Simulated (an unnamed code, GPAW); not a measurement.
# STM contrast on 1T-CrSTe under 2H-CrSeTe, AA'

Aim: Tersoff-Hamann images of 1T-CrSTe under 2H-CrSeTe, AA' at several biases.

Main program and level: GPAW 26.7.0 and the unnamed code; unnamed-code plane waves; layer without images along its normal, relaxation of atoms and in-plane cell, with D3(BJ) dispersion, in the first sound run; inputs show where later runs differ.

## (1) The starting structure

The cell holds 6 atoms: 2 Te, 2 Cr, 1 S and 1 Se. Its edges and angles: a = 3.408 Å, b = 3.408 Å, c = 23.435 Å, α = 90.0°, β = 90.0°, γ = 120.0°. Regions: layer 1: 1T-CrSTe, 3 atoms (1 Te, 1 Cr and 1 S); layer 2: 2H-CrSeTe, 3 atoms (1 Te, 1 Cr and 1 Se). Vacuum lies along c.

As a file:

```cif
data_structure
_symmetry_space_group_name_H-M 'P 1'
_symmetry_Int_Tables_number 1
_cell_length_a 3.4075
_cell_length_b 3.4075
_cell_length_c 23.4353
_cell_angle_alpha 90.000
_cell_angle_beta 90.000
_cell_angle_gamma 120.000
_cell_volume 235.65
loop_
_atom_site_label
_atom_site_type_symbol
_atom_site_fract_x
_atom_site_fract_y
_atom_site_fract_z
_atom_site_occupancy
Te1 Te 0.66667 0.33333 0.29869 1
Cr2 Cr 0.00000 0.00000 0.37566 1
S3 S 0.33333 0.66667 0.42985 1
Te4 Te 0.00000 0.00000 0.56426 1
Cr5 Cr 0.33333 0.66667 0.63891 1
Se6 Se 0.00000 0.00000 0.70131 1
```

## (2) Relaxation

The atoms are relaxed first, since the surface dipole, and with it the work function, follows the positions of the outer layers.

input.yaml

```yaml
crystal:
  lattice:
    - [3.4075, 0.0, 0.0]
    - [-1.70375, 2.9509815634, 0.0]
    - [0.0, 0.0, 23.4352894355]
  atoms:
    - { symbol: Te, position: [0.6666666667, 0.3333333333, 0.2986948388] }
    - { symbol: Cr, position: [0.0, 0.0, 0.3756606622], spin: 3.0 }
    - { symbol: S, position: [0.3333333333, 0.6666666667, 0.4298479489] }
    - { symbol: Te, position: [0.0, 0.0, 0.5642606263] }
    - { symbol: Cr, position: [0.3333333333, 0.6666666667, 0.6389075218] }
    - { symbol: Se, position: [0.0, 0.0, 0.7013051612] }
  periodic: [true, true, false]
magnetization:
  spin_polarized: true
kpoints:
  mp_grid: { grid: [9, 9, 1] }
hamiltonian:
  xc: pbe
  dispersion: d3bj
scf:
  occupations: { method: fermi_dirac, width: 0.05 }
relax:
  f_tol: 0.01
  max_steps: 90
  cell: {}
```

Run with:

```bash
$ dft run input.yaml --threads 2 --pin off --max-ram 4096MiB --backend cpu --events-out ev --progress --plain --runs-dir out
```

Numbers of over 12 decimals in the logs are rounded to 6 here.

Log:

```text
Warning: crystal.periodic: the lattice vector that does not repeat stood 0.000° off the slab's normal, 23.435 Å along it as the deck builds it. The run solves the slab on a vector along the normal, 42.671 Å long, with every atom where it was (on the deck's vector they left 14.00 Å outside them, and the widest stretch free of ions among them is 3.15 Å). A fractional position that the run reports is one of the run's ce [...]
crystal.periodic: the lattice vector that does not repeat stood 0.000° off the slab's normal, 23.435 Å along it as the deck builds it. The run solves the slab on a vector along the normal, 42.671 Å long, with every atom where it was (on the deck's vector they left 14.00 Å outside them, and the widest stretch free of ions among them is 3.15 Å). A fractional position that the run reports is one of the run's cell, which [...]
Engine: dft, x86_64-unknown-linux-gnu
Pseudopotentials: kind: paw
Pseudopotential: Te, paw, valence charge 16, recommended cutoff 420 eV (normal), Te.paw
Pseudopotential: Cr, paw, valence charge 14, recommended cutoff 420 eV (normal), Cr.paw
Pseudopotential: S, paw, valence charge 6, recommended cutoff 420 eV (normal), S.paw
Pseudopotential: Se, paw, valence charge 16, recommended cutoff 420 eV (normal), Se.paw
Functional definition: PBE
  parameter kappa = 0.804
  parameter beta = 0.066725
  exchange = pbe_x(kappa = kappa, mu = beta*pi^2/3)
  correlation = pbe_c(beta = beta)
Crystal: 6 atoms, lattice volume = 429.073 Å³
Basis set: ecut = 420 eV, 8399 PW (Γ), exchange–correlation on 48×48×576 points (8 copies of the dense FFT grid, shifted against one another)
Bands: 51, of which v1, the nominal top of the filled ones, is band 41 counted from 1 (40 counted from 0)
Symmetry: 6 space group operations
Space group: P3m1 (ITA 156), of the structure as read, at distance tolerance 7.5e-5 Å
Magnetic group: BNS 156.49 (UNI 1279), of the structure as read, at distance tolerance 7.5e-5 Å
k-points: 12 of 81 (time reversal used)
Non-local potential: Te, projectors of the file, l = 0: 2, l = 1: 2, l = 2: 2, l = 3: 2
Non-local potential: Cr, projectors of the file, l = 0: 3, l = 1: 2, l = 2: 3, l = 3: 1
Non-local potential: S, projectors of the file, l = 0: 2, l = 1: 2, l = 2: 2
Non-local potential: Se, projectors of the file, l = 0: 2, l = 1: 2, l = 2: 3, l = 3: 1
PAW form: soft (Blöchl's): semilocal exchange-correlation on the pseudo side does not see the compensation charge
PAW one-centre angular grid: Te, 590 points (default); XC on 64 Gauss nodes
PAW one-centre angular grid: Cr, 590 points (default); XC on 64 Gauss nodes
PAW one-centre angular grid: S, 110 points (default); XC on 64 Gauss nodes
PAW one-centre angular grid: Se, 590 points (default); XC on 64 Gauss nodes
Starting moments: Σ|m| = 3 μB on 1 of 6 sites
Initial wavefunctions: pseudopotential atomic-orbital guess
Functional: x = pbe(κ = 0.804, μ = 0.219515), c = pbe(β = 0.066725)
SCF iter   1: F=—  HF=-27093.467778 eV  |F-HF|=—  |Δ(HF+E_count)|=         —  Δρ=3.00e-2 (↑3.00e-2 ↓2.50e-2)  dr2=1.45e1  dr2_m=1.66e-1  M=2.315 μB ∫|m|=2.790 μB  β_m=0.30  ethr=3.10e-3  ⟨swp⟩=19.3  Hψ=8185  notcnv=0
Mixer restart at iter 1: flushing history
preconditioner: auto → LDOS  [metal: Δε(μ)=0.065 eV  Ē_g=7.813 eV  σ=0.050 eV  W_gap=0.31  n_scr=28 (ndim 8)  ℏωp=10.8 eV  f_vac=0.686  D(μ)=3.09/eV (n_scr^D=14)]
spin=Collinear: LDOS preconditioning applied to the charge; magnetization (m = ρ↑ − ρ↓) channel mixes plain (no charge-response kernel on spin).
SCF iter   2: F=—  HF=-27091.012217 eV  |F-HF|=—  |Δ(HF+E_count)|=    2.46e0  Δρ=1.17e-2 (↑1.17e-2 ↓1.15e-2)  dr2=3.01e0  dr2_m=5.91e-2  M=2.400 μB ∫|m|=2.883 μB  β_m=0.37  ethr=3.10e-3  ⟨swp⟩=3.9  Hψ=2974  notcnv=0  defer=45
SCF iter   3: F=—  HF=-27090.558068 eV  |F-HF|=—  |Δ(HF+E_count)|=   4.54e-1  Δρ=5.23e-3 (↑4.33e-3 ↓5.23e-3)  dr2=4.80e-1  dr2_m=3.24e-2  M=2.397 μB ∫|m|=2.934 μB  β_m=0.49  ethr=3.10e-3  ⟨swp⟩=3.1  Hψ=2276  notcnv=0  defer=41
SCF iter   4: F=—  HF=-27090.534877 eV  |F-HF|=—  |Δ(HF+E_count)|=   2.32e-2  Δρ=2.10e-3 (↑1.37e-3 ↓2.10e-3)  dr2=8.22e-2  dr2_m=5.46e-3  M=2.372 μB ∫|m|=2.950 μB  β_m=0.50  ethr=5.85e-4  ⟨swp⟩=3.0  Hψ=2118  notcnv=0  defer=41
SCF iter   5: F=—  HF=-27090.530957 eV  |F-HF|=—  |Δ(HF+E_count)|=         —  Δρ=1.18e-3 (↑1.18e-3 ↓9.59e-4)  dr2=1.32e-2  dr2_m=3.22e-3  M=2.400 μB ∫|m|=2.983 μB  β_m=0.50  ethr=1.00e-4  ⟨swp⟩=3.3  Hψ=2399  notcnv=0  defer=41
SCF iter   6: F=—  HF=-27090.532553 eV  |F-HF|=—  |Δ(HF+E_count)|=   1.60e-3  Δρ=4.73e-4 (↑4.73e-4 ↓3.54e-4)  dr2=2.06e-3  dr2_m=5.69e-4  M=2.401 μB ∫|m|=2.990 μB  β_m=0.61  ethr=1.61e-5  ⟨swp⟩=3.0  Hψ=2196  notcnv=0  defer=41
SCF iter   7: F=—  HF=-27090.532739 eV  |F-HF|=—  |Δ(HF+E_count)|=   1.86e-4  Δρ=1.65e-4 (↑1.65e-4 ↓8.41e-5)  dr2=8.32e-4  dr2_m=3.51e-5  M=2.401 μB ∫|m|=2.992 μB  β_m=0.60  ethr=2.51e-6  ⟨swp⟩=2.8  Hψ=2052  notcnv=0  defer=41
SCF iter   8: F=—  HF=-27090.532682 eV  |F-HF|=—  |Δ(HF+E_count)|=   5.67e-5  Δρ=5.71e-5 (↑5.71e-5 ↓4.70e-5)  dr2=5.86e-5  dr2_m=6.61e-6  M=2.400 μB ∫|m|=2.992 μB  β_m=0.62  ethr=1.01e-6  ⟨swp⟩=2.8  Hψ=1838  notcnv=0  defer=41
SCF iter   9: F=—  HF=-27090.532689 eV  |F-HF|=—  |Δ(HF+E_count)|=   6.95e-6  Δρ=3.04e-5 (↑1.80e-5 ↓3.04e-5)  dr2=6.25e-6  dr2_m=2.13e-6  M=2.401 μB ∫|m|=2.992 μB  β_m=0.81  ethr=7.15e-8  ⟨swp⟩=3.2  Hψ=2143  notcnv=0  defer=41
SCF iter  10: F=—  HF=-27090.532693 eV  |F-HF|=—  |Δ(HF+E_count)|=   3.81e-6  Δρ=1.80e-5 (↑1.80e-5 ↓1.62e-5)  dr2=1.40e-6  dr2_m=9.90e-7  M=2.402 μB ∫|m|=2.994 μB  β_m=0.87  ethr=7.62e-9  ⟨swp⟩=3.1  Hψ=2376  notcnv=0  defer=41
SCF iter  11: F=—  HF=-27090.532693 eV  |F-HF|=—  |Δ(HF+E_count)|=   3.88e-7  Δρ=1.37e-5 (↑1.37e-5 ↓7.72e-6)  dr2=8.56e-7  dr2_m=3.85e-7  M=2.403 μB ∫|m|=2.995 μB  β_m=0.94  ethr=1.71e-9  ⟨swp⟩=3.0  Hψ=2627  notcnv=0  defer=41
SCF iter  12: F=—  HF=-27090.532693 eV  |F-HF|=—  |Δ(HF+E_count)|=   3.10e-7  Δρ=8.92e-6 (↑6.06e-6 ↓8.92e-6)  dr2=1.61e-6  dr2_m=1.22e-7  M=2.403 μB ∫|m|=2.996 μB  β_m=0.87  ethr=1.04e-9  ⟨swp⟩=3.0  Hψ=2722  notcnv=0  defer=41
SCF iter  13: F=—  HF=-27090.532693 eV  |F-HF|=—  |Δ(HF+E_count)|=   3.67e-8  Δρ=3.26e-6 (↑3.26e-6 ↓2.50e-6)  dr2=2.14e-7  dr2_m=1.75e-8  M=2.404 μB ∫|m|=2.996 μB  β_m=0.79  ethr=1.04e-9  ⟨swp⟩=3.0  Hψ=2603  notcnv=0  defer=41
SCF iter  14: F=—  HF=-27090.532693 eV  |F-HF|=—  |Δ(HF+E_count)|=   3.15e-8  Δρ=9.92e-7 (↑9.92e-7 ↓6.39e-7)  dr2=1.02e-8  dr2_m=1.08e-9  M=2.404 μB ∫|m|=2.997 μB  β_m=0.75  ethr=2.61e-10  ⟨swp⟩=3.1  Hψ=2358  notcnv=0  defer=41
[...]
relax step   6: F+E_penalty+E_count = -27090.62603383 eV  Δ(F+E_penalty+E_count) = -2.171e-4 eV  max|allowed force component| = 3.070e-2 eV/Å  Δτ_max = 0.0089 Å  P = +0.048 N/m  Ω = 417.536 Å³  energy of the carried Pulay correction = +7.043e-4 eV  fix = [c, alpha, beta]  reactions: c +0.000 N/m  (7 SCF iters, dr2 threshold 1.31e-7 eV, accepted)
[...]
relax step   7: F+E_penalty+E_count = -27090.62607538 eV  Δ(F+E_penalty+E_count) = -4.154e-5 eV  max|allowed force component| = 3.893e-3 eV/Å  Δτ_max = 0.0032 Å  P = -0.004 N/m  Ω = 417.681 Å³  energy of the carried Pulay correction = +6.953e-4 eV  fix = [c, alpha, beta]  reactions: c -0.000 N/m  (7 SCF iters, dr2 threshold 5.89e-8 eV, accepted)
Initial wavefunctions: pseudopotential atomic-orbital guess (no wavefunctions were taken with the density)
iter 1 solved again at ethr=8.63e-7 eV; its pass at ethr=3.10e-3 eV (dr2=7.08e-4 eV) is discarded
SCF iter   1: F=—  HF=-27090.625439 eV  |F-HF|=—  |Δ(HF+E_count)|=         —  Δρ=7.95e-6 (↑7.07e-6 ↓7.95e-6)  dr2=3.60e-7  dr2_m=2.20e-8  M=2.561 μB ∫|m|=3.007 μB  β_m=0.65  ethr=8.63e-7  ⟨swp⟩=5.1  Hψ=12644  notcnv=0
eigensolver tolerance schedule: the retry pair's looser diagonalisation over-reported the residual by 1965.95 of it (diagonalisation noise at 1.21 of the residual, at the tolerance the schedule requests for it); recorded, not acted on — ethr = c·dr2/N_el stays at c = 1.0e-1
preconditioner: auto → LDOS  [metal: Δε(μ)=0.068 eV  Ē_g=7.283 eV  σ=0.050 eV  W_gap=0.32  n_scr=22 (ndim 8)  ℏωp=10.9 eV  f_vac=0.688  D(μ)=1.69/eV (n_scr^D=10)]
spin=Collinear: LDOS preconditioning applied to the charge; magnetization (m = ρ↑ − ρ↓) channel mixes plain (no charge-response kernel on spin).
SCF iter   2: F=—  HF=-27090.625438 eV  |F-HF|=—  |Δ(HF+E_count)|=   8.87e-7  Δρ=2.99e-6 (↑2.61e-6 ↓2.99e-6)  dr2=1.34e-7  dr2_m=3.25e-9  M=2.561 μB ∫|m|=3.007 μB  β_m=0.50  ethr=4.39e-10  ⟨swp⟩=4.6  Hψ=3616  notcnv=0
SCF iter   3: F=—  HF=-27090.625438 eV  |F-HF|=—  |Δ(HF+E_count)|=   4.69e-8  Δρ=1.71e-6 (↑1.46e-6 ↓1.71e-6)  dr2=7.25e-8  dr2_m=1.21e-9  M=2.561 μB ∫|m|=3.007 μB  β_m=0.47  ethr=1.63e-10  ⟨swp⟩=3.1  Hψ=1960  notcnv=0
SCF iter   4: F=—  HF=-27090.625438 eV  |F-HF|=—  |Δ(HF+E_count)|=   1.21e-8  Δρ=7.91e-7 (↑6.79e-7 ↓7.91e-7)  dr2=5.76e-9  dr2_m=4.46e-10  M=2.561 μB ∫|m|=3.007 μB  β_m=0.53  ethr=8.84e-11  ⟨swp⟩=2.3  Hψ=1657  notcnv=0
SCF iter   5: F=—  HF=-27090.625438 eV  |F-HF|=—  |Δ(HF+E_count)|=   1.43e-8  Δρ=2.32e-7 (↑2.13e-7 ↓2.32e-7)  dr2=4.02e-10  dr2_m=7.55e-11  M=2.561 μB ∫|m|=3.007 μB  β_m=0.59  ethr=7.03e-12  ⟨swp⟩=3.2  Hψ=2546  notcnv=0
SCF iter   6: F=—  HF=-27090.625438 eV  |F-HF|=—  |Δ(HF+E_count)|=   5.30e-9  Δρ=1.19e-7 (↑1.04e-7 ↓1.19e-7)  dr2=1.40e-10  dr2_m=3.10e-11  M=2.561 μB ∫|m|=3.007 μB  β_m=0.60  ethr=1.00e-12  ⟨swp⟩=3.1  Hψ=2215  notcnv=0
SCF iter   7: F=—  HF=-27090.625438 eV  |F-HF|=—  |Δ(HF+E_count)|=   2.12e-9  Δρ=7.51e-8 (↑4.45e-8 ↓7.51e-8)  dr2=1.30e-11  dr2_m=1.15e-11  M=2.561 μB ∫|m|=3.007 μB  β_m=0.67  ethr=1.00e-12  ⟨swp⟩=2.6  Hψ=1595  notcnv=0
SCF iter   8: F=—  HF=-27090.625438 eV  |F-HF|=—  |Δ(HF+E_count)|=  1.31e-10  Δρ=4.01e-8 (↑4.01e-8 ↓2.74e-8)  dr2=5.03e-12  dr2_m=3.80e-12  M=2.561 μB ∫|m|=3.007 μB  β_m=0.77  ethr=1.00e-12  ⟨swp⟩=1.8  Hψ=1510  notcnv=0
SCF iter   9: F=-27090.625438 eV  HF=-27090.625438 eV  |F-HF|=1.75e-10  |Δ(HF+E_count)|=  3.64e-11  Δρ=2.12e-8 (↑1.70e-8 ↓2.12e-8)  dr2=6.39e-12  dr2_m=3.48e-13  M=2.561 μB ∫|m|=3.007 μB  ethr=1.00e-12  ⟨swp⟩=7.6  Hψ=6568  notcnv=0
WARN: dispersion: an atom stands within reach of a switch of its C6 between two reference coordination numbers of its element: through that C6 alone, e_disp changes by 0.025 eV or more while the distances to its neighbours run over a stretch of 0.05 Å that contains this geometry (sites counted from 0 in the run's list of atoms or, in a supercell that it derives, in that cell's: here a list of 6) — site 1 (Cr): coordination number 6.367 (about 6.10 to 6.63 with every neighbour 0.05 Å farther or nearer), switch near 6.223 between the references 10.619 (weight 1.00) and 1.827 (weight 0.00), e_disp changing by some 0.23 eV. [rest of the remark cut]
SCF 8 converged in 9 iterations: F = -27090.625438 eV  dr2 = 6.39e-12
relax step   8: F+E_penalty+E_count = -27090.62543848 eV  Δ(F+E_penalty+E_count) = +6.369e-4 eV  max|allowed force component| = 3.936e-3 eV/Å  Δτ_max = 0.0000 Å  P = -0.006 N/m  Ω = 417.681 Å³  fix = [c, alpha, beta]  reactions: c -0.000 N/m  stress off target by 6.48e-3 N/m on what of the cell is left free  SCF on the basis re-selected at this cell (its energy is not comparable with the rows above)  (9 SCF iters)
basis re-selected at this cell: Δ(F+E_penalty+E_count) = +6.369e-4 eV, ΔP = -0.002 N/m vs the last step (what re-selecting the basis moved, of the pressure what is left beyond the Pulay correction that the steps carried, after the strain that the cell walked since its last selection, with what the two solves' SCF thresholds leave and, on support functions, any second-order correction that the steps lacked; it is no m [...]
SCF converged after 9 iterations
Magnetization: 2.5610 μB (42.2805 up, 39.7195 down)
Absolute magnetization: 3.0078 μB (∫|ρ↑−ρ↓|, with the PAW one-centre terms)
Spin contamination: 0.1704 ħ² per cell (⟨S²⟩ above its minimum at these occupations)
Per-site moments (μB) at R_I (Å): [(-0.076302, 1.137040), (2.339575, 0.942350), (-0.061186, 0.942350), (-0.00351324, 1.081794), (0.00706981, 1.008348), (-0.000362258, 1.008348)]
Free energy (F): -27090.625438 eV
Harris-Foulkes:  -27090.625438 eV  (|F-HF|=1.75e-10)
Internal energy: -27090.610150 eV  (E = F + TS)
E sigma→0 (E₀):  -27090.617794 eV
Entropy (-TS):   -0.015289 eV (-2.548 meV/atom)
Fermi energy:    -4.928822 eV
--- Per-component energies (eV) ---
  E_band       = -2588.084725
  E_kinetic    = 1275.712791
  E_local      = -416418.917993  (includes V_loc(G=0)·N_el)
  E_nonlocal   = -1025.399071
  E_hartree    = 207680.709050
  E_xc         = -729.873827
  E_vxc        = -751.043975  (∫ρ·V_xc dr)
  E_paw        = -14229.913173  (= ΣΔE_a)
  E_vpaw       = -1029.854465  (= ΣTr[D̂ρ^β])
  E_aug_tail   = -0.000184  (compensation charges beyond the density's cutoff)
  E_ewald      = 196359.256660
  E_disp       = -2.184403  (pairwise vdW)
  E_smearing   = -0.015289  (= −TS)
  E_closure    = 0.000000  (closes the sum)
  Σ components = -27090.625438   (vs F -27090.625438, Δ=0.00e0)
--- Forces (eV/Å), atoms counted from 1 ---
  atom   1  Te     0.00000000     0.00000000     0.00247737
  atom   2  Cr     0.00000000     0.00000000    -0.00280266
  atom   3  S      0.00000000     0.00000000     0.00036094
  atom   4  Te     0.00000000     0.00000000     0.00186766
  atom   5  Cr    -0.00000000     0.00000000    -0.00393652
  atom   6  Se     0.00000000    -0.00000000     0.00203276
  max |Σ_I F_I| component: 4.48e-7 eV/Å
--- 2D stress c σ (N/m, compression-positive) ---
       -0.006476       0.000000       0.000000
       -0.000000      -0.006476      -0.000000
        0.000000      -0.000000      -0.000000
  P = ½ c Tr σ = -0.0065 N/m
--- Relaxed structure (7 steps of the walk, 7 accepted, 1 SCFs on fresh bases) ---
  F+E_penalty+E_count = -27090.62543848 eV   max|allowed force component| = 3.936e-3 eV/Å   (the final SCF, on the basis selected at the relaxed cell)
  cell:  # Å, volume = 417.6809 Å³
    - [3.361961, 0, 0]
    - [-1.680981, 2.911544, 0]
    - [0, 0, 42.670579]
  atoms:
    - { symbol: Te, position: [0.666667, 0.333333, 0.162285] }
    - { symbol: Cr, position: [2.5162304943325927e-17, -2.3690258420614857e-17, 0.208152] }
    - { symbol: S, position: [0.333333, 0.666667, 0.236384] }
    - { symbol: Te, position: [2.4529415898997753e-17, -2.4956036509271205e-17, 0.309368] }
    - { symbol: Cr, position: [0.333333, 0.666667, 0.350698] }
    - { symbol: Se, position: [2.4766178685775405e-17, -2.4482510935715905e-17, 0.385520] }
```

Wall time 5.1 min (2 threads of Intel Xeon Platinum 8259CL at 2.50GHz (Skylake/Cascade Lake), shared host); peak memory 1 GiB.

The steps of the relaxation:

```csv
step,energy less that of the first step (eV),largest force component (eV/Å),volume (Å³)
1,0.0000,1.2991,429.07
2,-0.0391,0.6261,417.51
3,-0.0865,0.2291,418.52
4,-0.0898,0.1745,415.64
5,-0.0931,0.0459,418.23
6,-0.0933,0.0307,417.54
7,-0.0934,0.0039,417.68
8*,-0.0927,0.0039,417.68
```

Relaxation steps marked * repeat the geometry before them on a plane-wave basis chosen anew for their cell, so energy and pressure can jump there.

Forces are held to the 6 operations that the run works with; a distortion that breaks them can't arise in this run.

```csv
cell as run,before,after,change
a (Å),3.408,3.362,-1.3 %
b (Å),3.408,3.362,-1.3 %
```

The atoms that moved most (Å, along periodic axes as changes of fractional coordinates times the final cell, across vacuum about the mean position):

```csv
atom,dx,dy,dz,length
Cr2,0.000,0.000,0.078,0.078
Te1,0.000,0.000,-0.075,0.075
Te4,0.000,0.000,-0.023,0.023
Se6,0.000,0.000,0.015,0.015
S3,0.000,0.000,0.013,0.013
Cr5,0.000,0.000,-0.009,0.009
```

Final coordinates:

```xyz
6
Lattice="3.3620 0.0000 0.0000 -1.6810 2.9115 0.0000 0.0000 0.0000 42.6706" Properties=species:S:1:pos:R:3
Te    1.6810    0.9705    6.9248
Cr    0.0000    0.0000    8.8820
S     0.0000    1.9410   10.0867
Te    0.0000    0.0000   13.2009
Cr    0.0000    1.9410   14.9645
Se    0.0000    0.0000   16.4504
```

This step gave:

* free energy: -27090.6254 eV
* smearing term TS: 0.01529 eV
* magnetization: 2.561 μB
* absolute magnetization: 3.008 μB
* site moments: -0.07630, 2.340, -0.06119, -0.003513, 0.007070, -3.62e-4 μB
* symmetry operations: 6

Site moment by atom:

```csv
atom,site moment (μB)
Te1,-0.08
Cr2,2.34
S3,-0.06
Te4,0.00
Cr5,0.01
Se6,0.00
```

The relaxation lowered the energy of the cell by 0.0927 eV.

(Continued in part 2 of 4.)

[Logs are printed without paths, hosts, clocks, repeated set-up lines and the standing remarks that a program may print on its own settings, such as how far it seeks lower states.]

[Hosts, paths, dates, database ids (printed as entryN), source tags and the programs' standing remarks are cut or masked in the printed files.]
